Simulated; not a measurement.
# Honeycomb GeSe monolayer in a perpendicular field, part 2 of 4

Aim: how the honeycomb GeSe monolayer screens a field along its normal, and what the field does to its bands. A positive field points along +c.

Plane-wave DFT, r2SCAN-D4, built-in PAW (the session's first sound run).

So far. Step 2 (Relaxation): The lattice constant a goes from 3.670 to 3.620 Å.

## Step 3: Single point, field 0

A sawtooth potential applies the field, turning back in the middle of the vacuum. With the dipole correction the typed value is the field outside the slab. The induced dipole is small, so the SCF threshold is tight.

The cell differs from the one that the last finished run ended in (c 33.950 → 19.429 Å).

input.yaml

```yaml
crystal:
  lattice:
    - [3.6201391546, 0.0, 0.0]
    - [-1.8100695773, 3.1351324732, 0.0]
    - [0.0, 0.0, 19.4287189723]
  atoms:
    - { symbol: Se, position: [0.6666666667, 0.3333333333, 0.4632317763] }
    - { symbol: Ge, position: [0.3333333333, 0.6666666667, 0.5367682237] }
kpoints:
  mp_grid: { grid: [18, 18, 1] }
  band_path:
    path: [[0, 0, 0], [0.5, 0, 0], [0.33333333, 0.33333333, 0], [0, 0, 0]]
    npoints: 16
hamiltonian:
  xc: r2scan
  dispersion: d4
scf:
  occupations: { method: fermi_dirac, width: 0.05 }
  convergence: { dr2_threshold: 1.0e-10 }
efield:
  axis: 3
  dipole_correction: true
  ramp_position: 0.97
  ramp_width: 0.06
  amplitude: 0
output:
  dos: { projected: true, e_range: [-6, 5] }
  bader: true
  write_potential: true
  write_density: true
  volumetric_format: npy
  elf: true
```

The run is started by

```
$ dft run input.yaml --threads 4 --pin off --max-ram 6144MiB --backend cpu --events-out ev --progress --plain --runs-dir out
```

Numbers of over 12 decimals in the logs are rounded to 6 here.

Log:

```text
[...]
Crystal: 2 atoms, lattice volume = 220.508 Å³
Basis set: ecut = 500 eV, 5687 PW (Γ), exchange–correlation on 108×108×576 points (64 copies of the dense FFT grid, shifted against one another)
Bands: 19, of which v1, the nominal top of the filled ones, is band 15 counted from 1 (14 counted from 0)
Symmetry: 6 space group operations
[...]
k-points: 37 of 324 (time reversal used)
[...]
SCF iter   1: F=—  HF=-9781.441259 eV  |F-HF|=—  |Δ(HF+E_count)|=         —  Δρ=2.44e-3  dr2=1.34e-2  dr2_τ=3.98e-3  ethr=1.77e-3  p=0.061 e·Å  D=4.99e-2 V/Å  ΔV_dip=-0.97 eV  dr2_dipole=1.90e-3  V_vac-E_F(+/−)=4.39/5.36 eV  ⟨swp⟩=6.7  Hψ=3847  notcnv=0
efield: sawtooth ramp at fractional position 0.9700 (set: `efield.ramp_position`, or a place that a band, a saddle search or an elastic batch's reference lends), width 0.0600; the density the first Hamiltonian is built on has a dipole p = 0.061 e·Å; the dipole correction subtracts the counter field D = 4.99e-2 V/Å, which shifts the + side's vacuum level by -0.97 eV against the − side's; the planar-averaged density in the ramp window peaks in size at 1.0e-5 e/Å³
[...]
SCF iter   2: F=—  HF=-9781.447799 eV  |F-HF|=—  |Δ(HF+E_count)|=   6.54e-3  Δρ=1.09e-3  dr2=1.04e-2  dr2_τ=5.03e-5  ethr=4.48e-5  p=0.027 e·Å  D=2.19e-2 V/Å  ΔV_dip=-0.43 eV  dr2_dipole=8.32e-4  V_vac-E_F(+/−)=4.62/5.05 eV  ⟨swp⟩=3.2  Hψ=1565  notcnv=0
[...]
SCF iter   9: F=-9781.448147 eV  HF=-9781.448147 eV  |F-HF|=3.07e-10  |Δ(HF+E_count)|=   5.79e-9  Δρ=1.92e-7  dr2=9.94e-11  dr2_τ=2.03e-12  ethr=1.00e-12  p=0.021 e·Å  D=1.70e-2 V/Å  ΔV_dip=-0.33 eV  dr2_dipole=1.48e-12  V_vac-E_F(+/−)=4.59/4.92 eV  ⟨swp⟩=3.4  Hψ=3012  notcnv=0
SCF 1 converged in 9 iterations: F = -9781.448147 eV  dr2 = 9.94e-11
[...]
NSCF: frozen V_eff on 49 k-points
efield: sawtooth ramp at fractional position 0.9700 (kept from the solve that this one continues, or follows in the run), width 0.0600; the density the first Hamiltonian is built on has a dipole p = 0.021 e·Å; the dipole correction subtracts the counter field D = 1.70e-2 V/Å, which shifts the + side's vacuum level by -0.33 eV against the − side's; the planar-averaged density in the ramp window peaks in size at 2.2e-6 e/Å³
[...]
SCF converged after 9 iterations
Free energy (F): -9781.448147 eV
[...]
Internal energy: -9781.448147 eV  (E = F + TS)
E sigma→0 (E₀):  -9781.448147 eV
Fermi energy:    -1.910687 eV
Dipole field:    D = 0.016981 V/Å  (p = 0.020693 e·Å, saw-weighted, corrected)
Work function:   Φ+ = 4.5942 eV   Φ− = 4.9241 eV
Levels:          The Fermi level and band energies are counted from a zero that moves with the ramp; work functions are not
[...]
--- Band table (eV; the first three rows and the last of 37) ---
  k-point 0: bands = [... 11 lower, -9.7910, -3.5196, -3.3968, -3.3968, -0.1360, 1.7444, 1.7444, 2.7103]
  k-point 1: bands = [... 11 lower, -9.7775, -3.7781, -3.4634, -3.4266, 0.0921, 1.6344, 1.8093, 2.7634]
  k-point 2: bands = [... 11 lower, -9.7443, -4.4577, -3.6436, -3.3850, 0.3713, 1.5522, 1.9719, 2.9213]
  k-point 36: bands = [... 11 lower, -10.7748, -7.2090, -5.4779, -4.1788, -0.4269, 1.8404, 2.5650, 6.0760]
--- Bader charges: 2 sites ---
  site symbol  charge [e]  shift [e]
     0     Se     -0.6068     0.0014
     1     Ge      0.6068     0.0014
  estimated error of the sums over rays = 3.1e-4 e
```

The job ended after 18 s (4 threads of Arm Neoverse V1, shared host; peak memory 0.91 GiB; 69 s of CPU time).

Reading the cycles: dr2 is the Hartree energy of the density residual (eV), the measure of convergence; HF is the Harris–Foulkes estimate of the energy, which meets the free energy F at convergence.

Numbers from this step:

```
gap on the k-mesh                  : 2.640 eV
dipole along the normal            : 0.02069 e·Å
gap along the path                 : 2.635 eV
smallest direct gap along the path : 2.853 eV
step between the vacuum levels     : -0.3299 eV
ionisation energy, upper face      : 5.950 eV
electron affinity, upper face      : 3.315 eV
ionisation energy, lower face      : 6.280 eV
gap, the smaller of path and mesh  : 2.635 eV
```

Running mean over a fixed 2.6 Å (it still follows the layers) of the planar mean; the ramp of the sawtooth is left out. Table of electron's electrostatic potential energy less the Fermi level by z:

```csv
z (Å),electron's electrostatic potential energy less the Fermi level (eV)
2.83,4.92
3.24,4.92
3.64,4.92
3.91,4.92
4.32,4.92
4.72,4.92
5.13,4.92
5.40,4.92
5.80,4.91
6.21,4.86
6.61,4.71
6.88,4.43
7.29,3.46
7.69,2.16
8.10,0.699
8.37,-0.382
8.77,-2.13
9.17,-3.94
9.58,-5.21
9.85,-5.34
10.25,-4.67
10.66,-3.46
11.06,-1.90
11.33,-0.744
11.74,1.15
12.14,2.90
12.55,3.98
12.82,4.29
13.22,4.49
13.63,4.56
14.03,4.58
14.30,4.59
14.71,4.59
15.11,4.59
15.52,4.59
15.79,4.59
16.19,4.59
16.60,4.59
```

The density of states has structure finer than the step of the table below, so its rows give means over 0.2 eV, whole bins alone (the curve runs from -6 to 3.26 eV). Peaks (eV: height): -4.54: 5.76, -3.71: 2.70, -2.22: 5.09, -1.40: 6.60, 1.91: 4.23, 2.16: 3.28.

Density of states against energy, zero at the Fermi level of the run, which the smearing sets inside the gap; means over each step:

energy (eV), density of states (states/eV a cell) and a bar:
```
     -5.6       0.00 
     -5.4       0.00 
     -5.2       0.37 ###
     -5.0       0.48 ####
     -4.8       0.58 #####
     -4.6       3.09 ###########################
     -4.4       2.76 #########################
     -4.2       0.71 ######
     -4.0       1.05 #########
     -3.8       1.78 ################
     -3.6       1.65 ###############
     -3.4       1.03 #########
     -3.2       1.19 ###########
     -3.0       1.29 ############
     -2.8       0.85 ########
     -2.6       0.71 ######
     -2.4       0.76 #######
     -2.2       3.12 ############################
     -2.0       1.90 #################
     -1.8       1.66 ###############
     -1.6       1.87 #################
     -1.4       3.37 ##############################
     -1.2       0.00 
     -1.0       0.00 
     -0.8       0.00 
     -0.6       0.00 
     -0.4       0.00 
     -0.2       0.00 
      0.0       0.00 
      0.2       0.00 
      0.4       0.00 
      0.6       0.00 
      0.8       0.00 
      1.0       0.00 
      1.2       0.02 
      1.4       1.19 ###########
      1.6       1.93 #################
      1.8       2.53 #######################
      2.0       2.33 #####################
      2.2       1.60 ##############
      2.4       0.27 ##
      2.6       0.00 
      2.8       0.11 #
      3.0       0.80 #######
```

Projected DOS per atom over height of the atomic layer and energy from the Fermi level. Layers: Se Ge from below.

Values in states/eV, 22 rows by 2 columns, each cell a mean:
```
0.30 0.68
0.01 0.01
0.49 0.88
0.85 1.42
0.30 0.58
0.00 0.00
0.00 0.00
0.00 0.00
0.00 0.00
0.00 0.00
0.23 0.20
1.33 1.07
1.15 1.02
0.68 0.39
0.71 0.25
0.84 0.31
1.22 0.47
0.64 0.27
1.74 0.97
0.32 0.18
0.07 0.04
0.00 0.00
```
Columns: height of the atomic layer (Å) from 9 to 10.4; rows upwards: energy from the Fermi level (eV) from -5.96 to 3.22.

The electronic bands at the labelled points (eV, zero at the Fermi level of the run, which the smearing sets inside the gap):

```csv
point,band 12,band 13,band 14,band 15,band 16,band 17,band 18,band 19
Γ,-7.88,-1.61,-1.49,-1.49,1.77,3.66,3.66,4.62
halfway,-7.88,-4.24,-2.38,-1.41,1.53,3.95,4.25,5.53
M,-8.94,-4.41,-3.03,-2.35,1.49,2.85,4.22,6.10
halfway,-8.88,-4.68,-3.68,-2.23,1.91,3.57,3.72,6.68
K,-8.86,-5.30,-3.57,-2.27,1.48,3.75,4.48,7.99
halfway,-7.97,-4.27,-3.26,-1.38,2.19,3.42,4.32,5.87
Γ,-7.88,-1.61,-1.49,-1.49,1.77,3.66,3.66,4.62
```

The electronic bands as a text plot (rows in eV, shown from -8.9 to 4.6 only):

```
    4.3 |+      ++++++++++++++++     +++++++++++++++++++++++    +
    3.8 |+++++++++++++          +++++++++++++         +     +++++
    3.2 |   +         ++++++    +++          +++++++++ ++++++++
    2.6 |                   ++++                         +++
    2.1 | +++++++                ++++        ++++++++++++   ++++
    1.5 |+       ++++++++++++++++    ++++++++                   +
    0.9 |
    0.4 |
   -0.2 |
   -0.7 |
   -1.3 |*************                           ****************
   -1.9 |********     ****                  *****         *******
   -2.4 |   *    *****    ******************           ***  *
   -3.0 |    ***      **********                    ***   **
   -3.6 |       *               *************      *   ***
   -4.1 |        ***         **              **********
   -4.7 |           *********  ******        ***
   -5.3 |                            ********
   -5.8 |
   -6.4 |
   -7.0 |
   -7.5 |      **                                        *
   -8.1 |******  *******                         ******** *******
   -8.7 |               *************************
         Γ                   M           K                      Γ
```

Valence density in the ca plane at fractional y = 0.333, with atoms of Se within 0.2 Å of it. It is the smooth field of the valence electrons, not physical close to the nuclei.

Ten steps, logarithmic in the rise over the least value, from '0' (0 e/Å³) to '9' (30 e/Å³), each cell a mean:
```
00000000000000000012222110000000000000000000
00000000000000000125653100000000000000000000
00000000000000000137984100000000000000000000
00000000000000000136973100000000000000000000
00000000000000000123432100000000000000000000
00000000000000000011111110000000000000000000
00000000000000000000011111000000000000000000
00000000000000000000001111000000000000000000
00000000000000000000111111000000000000000000
```
Columns run along c (16.0 Å, from fractional 0.09 to 0.91 of the cell), rows up along a (3.6 Å). Atoms in or near the plane, at fractional coordinates: Se at (0.46, 0.67).

Electrostatic potential energy in the ca plane at fractional y = 0.333, with atoms of Se within 0.2 Å of it. With pseudopotentials it is smooth inside the atoms' cores, unlike the true potential.

Values in eV, 5 rows by 16 columns, each cell a mean:
```
  3   3   3   3   3   3  -4 -14  -5   0   2   3   3   3   3   3
  3   3   3   3   3   3  -9 -11  -9   1   2   3   3   3   3   3
  3   3   3   3   3   3  -4 -15  -6   0   2   3   3   3   3   3
  3   3   3   3   3   3   2  -1  -5  -3   2   3   3   3   3   3
  3   3   3   3   3   3   2  -1  -5  -3   2   3   3   3   3   3
```
Columns run along c (16.0 Å, from fractional 0.09 to 0.91 of the cell; values clipped at the 3rd and 97th percentile), rows up along a (3.6 Å). Atoms in or near the plane, at fractional coordinates: Se at (0.46, 0.67).

ELF in the ca plane at fractional y = 0.333, with atoms of Se within 0.2 Å of it. It is the smooth field of the valence electrons, not physical close to the nuclei.

Ten even steps from '0' (0.00) to '9' (0.87), each cell a mean:
```
00000000000000136888888643332100000000000000
00000000000001368998678741000000000000000000
00000000000001479996247641000000000000000000
00000000000001479997457741000000000000000000
00000000000000257999888642111000000000000000
00000000000000024677877544554210000000000000
00000000000000000123344345787520000000000000
00000000000000000001123346888631000000000000
00000000000000001345665445776410000000000000
```
Columns run along c (16.0 Å, from fractional 0.09 to 0.91 of the cell), rows up along a (3.6 Å). Atoms in or near the plane, at fractional coordinates: Se at (0.46, 0.67).

The gap is 2.64 eV, with the valence edge 5.95 eV and the conduction edge 3.31 eV under the upper vacuum level.

## Step 4: Single point, field 0.1 V/Å

Edit input.yaml of step 3 so:

```diff
@@ -22,8 +22,6 @@
   dipole_correction: true
-  ramp_position: 0.97
-  ramp_width: 0.06
-  amplitude: 0
+  ramp_position: 0.9434
+  ramp_width: 0.1132
+  amplitude: 0.1
 output:
-  dos: { projected: true, e_range: [-6, 5] }
-  bader: true
   write_potential: true
@@ -31,2 +29 @@
   volumetric_format: npy
-  elf: true
```

Log:

```text
[...]
Crystal: 2 atoms, lattice volume = 220.508 Å³
Basis set: ecut = 500 eV, 5687 PW (Γ), exchange–correlation on 108×108×576 points (64 copies of the dense FFT grid, shifted against one another)
Bands: 19, of which v1, the nominal top of the filled ones, is band 15 counted from 1 (14 counted from 0)
Symmetry: 6 space group operations
[...]
--- Band table (eV; the first three rows and the last of 37) ---
  k-point 0: bands = [... 11 lower, -9.7825, -3.5118, -3.3914, -3.3914, -0.1185, 1.7534, 1.7534, 2.6357]
  k-point 1: bands = [... 11 lower, -9.7690, -3.7751, -3.4580, -3.4158, 0.1102, 1.6409, 1.8183, 2.6916]
  k-point 2: bands = [... 11 lower, -9.7358, -4.4545, -3.6381, -3.3738, 0.3895, 1.5583, 1.9810, 2.8438]
  k-point 36: bands = [... 11 lower, -10.7665, -7.2031, -5.4766, -4.1666, -0.4163, 1.8550, 2.5793, 6.0762]
[key lines of the parts left out:]
SCF converged after 10 iterations
Free energy (F): -9781.451444 eV
Fermi energy:    -1.899756 eV
Dipole field:    D = 0.037122 V/Å  (p = 0.045237 e·Å, saw-weighted, corrected)
```

Elapsed: 13 s, on 4 threads; peak memory 0.92 GiB; 50 s of CPU time.

The dipole is 0.0452 e·Å, 0.0245 e·Å from its value without field, and the gap 2.636 eV.

## Step 5: Atoms held, field -0.1 V/Å

Edit input.yaml of step 4 so:

```diff
@@ -24,3 +24,3 @@
   ramp_width: 0.1132
-  amplitude: 0.1
+  amplitude: -0.1
 output:
```

Log:

```text
[...]
Crystal: 2 atoms, lattice volume = 220.508 Å³
Basis set: ecut = 500 eV, 5687 PW (Γ), exchange–correlation on 108×108×576 points (64 copies of the dense FFT grid, shifted against one another)
Bands: 19, of which v1, the nominal top of the filled ones, is band 15 counted from 1 (14 counted from 0)
Symmetry: 6 space group operations
[...]
--- Band table (eV; the first three rows and the last of 37) ---
  k-point 0: bands = [... 11 lower, -9.8008, -3.5291, -3.4035, -3.4035, -0.1557, 1.7342, 1.7342, 2.3920]
  k-point 1: bands = [... 11 lower, -9.7873, -3.7825, -3.4702, -3.4390, 0.0717, 1.6260, 1.7990, 2.4448]
  k-point 2: bands = [... 11 lower, -9.7542, -4.4623, -3.6504, -3.3978, 0.3507, 1.5419, 1.9615, 2.6052]
  k-point 36: bands = [... 11 lower, -10.7844, -7.2162, -5.4805, -4.1922, -0.4389, 1.8242, 2.5490, 6.0601]
[key lines of the parts left out:]
SCF converged after 10 iterations
Free energy (F): -9781.447307 eV
Fermi energy:    -1.923069 eV
Dipole field:    D = -0.003196 V/Å  (p = -0.003895 e·Å, saw-weighted, corrected)
```

Elapsed: 13 s, on 4 threads; peak memory 0.92 GiB.

The dipole is -0.00389 e·Å, -0.0246 e·Å from its value without field, and the gap 2.635 eV.

## Step 6: Single point, field 0.5 V/Å

Edit input.yaml of step 5 so:

```diff
@@ -22,5 +22,5 @@
   dipole_correction: true
-  ramp_position: 0.9434
-  ramp_width: 0.1132
-  amplitude: -0.1
+  ramp_position: 0.8593
+  ramp_width: 0.2814
+  amplitude: 0.5
 output:
```

Log:

```text
[...]
Crystal: 2 atoms, lattice volume = 220.508 Å³
Basis set: ecut = 500 eV, 5687 PW (Γ), exchange–correlation on 108×108×576 points (64 copies of the dense FFT grid, shifted against one another)
Bands: 19, of which v1, the nominal top of the filled ones, is band 15 counted from 1 (14 counted from 0)
Symmetry: 6 space group operations
[...]
--- Band table (eV; the first three rows and the last of 37) ---
  k-point 0: bands = [... 11 lower, -9.7610, -3.4962, -3.3826, -3.3826, -0.0692, 1.4401, 1.7769, 1.7769]
  k-point 1: bands = [... 11 lower, -9.7474, -3.7764, -3.4491, -3.3875, 0.1603, 1.4585, 1.6927, 1.8420]
  k-point 2: bands = [... 11 lower, -9.7140, -4.4549, -3.6288, -3.3432, 0.4414, 1.4576, 1.7574, 2.0052]
  k-point 36: bands = [... 11 lower, -10.7460, -7.1922, -5.4837, -4.1299, -0.3864, 1.8982, 2.6202, 5.9029]
[key lines of the parts left out:]
SCF converged after 10 iterations
Free energy (F): -9781.489151 eV
Fermi energy:    -1.870110 eV
Dipole field:    D = 0.117605 V/Å  (p = 0.143314 e·Å, saw-weighted, corrected)
```

Wall time 13 s (4 threads); peak memory 0.92 GiB; 52 s of CPU time.

The dipole is 0.143 e·Å, 0.123 e·Å from its value without field, and the gap 2.635 eV.

## Step 7: Single point, field -0.3 V/Å

Edit input.yaml of step 6 so:

```diff
@@ -22,6 +22,8 @@
   dipole_correction: true
-  ramp_position: 0.8593
-  ramp_width: 0.2814
-  amplitude: 0.5
+  ramp_position: 0.9397
+  ramp_width: 0.1206
+  amplitude: -0.3
 output:
+  dos: { projected: true, e_range: [-6, 5] }
+  bader: true
   write_potential: true
@@ -29 +31,2 @@
   volumetric_format: npy
+  elf: true
```

Log:

```text
[...]
Crystal: 2 atoms, lattice volume = 220.508 Å³
Basis set: ecut = 500 eV, 5687 PW (Γ), exchange–correlation on 108×108×576 points (64 copies of the dense FFT grid, shifted against one another)
Bands: 19, of which v1, the nominal top of the filled ones, is band 15 counted from 1 (14 counted from 0)
Symmetry: 6 space group operations
[...]
k-point 1: bands = [... 11 lower, -9.8107, -3.7954, -3.4877, -3.4684, 0.0225, 1.5996, 1.7046, 1.7746]
  k-point 2: bands = [... 11 lower, -9.7777, -4.4756, -3.6680, -3.4279, 0.3009, 1.4978, 1.8765, 1.9369]
  k-point 36: bands = [... 11 lower, -10.8074, -7.2344, -5.4896, -4.2228, -0.4668, 1.7873, 2.5119, 5.9655]
--- Bader charges: 2 sites ---
  site symbol  charge [e]  shift [e]
     0     Se     -0.5875     0.0014
     1     Ge      0.5875     0.0014
  estimated error of the sums over rays = 3.1e-4 e
[key lines of the parts left out:]
SCF converged after 10 iterations
Free energy (F): -9781.453017 eV
Fermi energy:    -1.952153 eV
Dipole field:    D = -0.043697 V/Å  (p = -0.053250 e·Å, saw-weighted, corrected)
```

Run time: 18 s. Hardware: 4 threads; peak memory 0.92 GiB; 70 s of CPU time.

The dipole is -0.0532 e·Å, -0.0739 e·Å from its value without field, and the gap 2.633 eV.

## Step 8: Response, atoms held

This step: plane-wave DFT, r2SCAN-D4, built-in PAW; response to a field along the normal, atoms held.

The dipoles give the slope, and the difference of two potentials shows where the field is screened.

This step gave:

```
equivalent conductor thickness p/(ε₀AE) : 3.917 Å
distance between the outer atoms        : 1.429 Å
```

Table of dipole of the cell by applied field:

```csv
applied field (V/Å),dipole of the cell (e·Å)
-0.300,-0.0532
-0.100,-0.00389
0.000,0.0207
0.100,0.0452
0.500,0.143
```

Local field over the applied field, running mean. From the potentials at -0.1 and 0.1 V/Å; running mean over 2.5 Å. Table of local field over applied field by z:

```csv
z (Å),local field over applied field
4.05,1.000
4.45,0.999
4.86,0.997
5.26,0.993
5.67,0.982
5.94,0.969
6.34,0.931
6.75,0.861
7.15,0.752
7.56,0.617
7.96,0.469
8.37,0.321
8.77,0.191
9.17,0.0985
9.58,0.0543
9.85,0.0480
10.25,0.0748
10.66,0.151
11.06,0.268
11.47,0.403
11.87,0.542
12.28,0.680
12.68,0.803
13.09,0.893
13.49,0.946
13.76,0.968
14.17,0.985
14.57,0.994
14.98,0.997
15.38,0.999
```

Electrons, planar mean, per unit field. The induced electron density by z:

```csv
z (Å),induced electron density (e/Å³ per V/Å)
4.05,1.8e-6
4.32,3.5e-6
4.72,9.1e-6
4.99,1.7e-5
5.26,3.1e-5
5.53,5.8e-5
5.94,1.4e-4
6.21,2.5e-4
6.48,4.4e-4
6.75,7.6e-4
7.15,0.00156
7.42,0.00231
7.69,0.00310
8.10,0.00339
8.37,0.00247
8.63,0.00158
8.90,0.00123
9.31,7.0e-4
9.58,9.2e-5
9.85,-5.5e-4
10.12,-6.7e-4
10.52,-7.9e-4
10.79,-5.6e-4
11.06,-0.00161
11.33,-0.00291
11.74,-0.00326
12.01,-0.00274
12.28,-0.00205
12.68,-0.00115
12.95,-7.3e-4
13.22,-4.5e-4
13.49,-2.7e-4
13.90,-1.2e-4
14.17,-6.6e-5
14.44,-3.7e-5
14.71,-2.1e-5
15.11,-8.4e-6
15.38,-4.6e-6
```

The smaller of the gaps on the path and on the k-mesh, counted as 0 under 0.03 eV. The gap stays at 2.63 eV for applied field from -0.3 to 0.5 V/Å.

By hand: between -0.1 and 0.1 V/Å the dipole changes by 0.04913 e·Å, a slope of 0.2457 e·Å²/V. A perfect conductor of thickness t has p = ε₀AEt, so t = 180.95 × 0.2457 / 11.350 = 3.92 Å (e/ε₀ = 180.95 V·Å, A in Å²).

The induced dipole is that of a conductor 3.92 Å thick.

(Part 2 of 4 ends here.)

[Logs are printed without paths, hosts, clocks, repeated set-up lines and the standing remarks that a program may print on its own settings, such as how far it seeks lower states.]

[Hosts, paths, dates, database ids (printed as entryN), source tags and the programs' standing remarks are cut or masked in the printed files.]

[Maps of the electrostatic potential energy from the program leave out the sawtooth potential of an applied field or a dipole correction, so their vacuum need not be flat; planar profiles and work functions include it.]
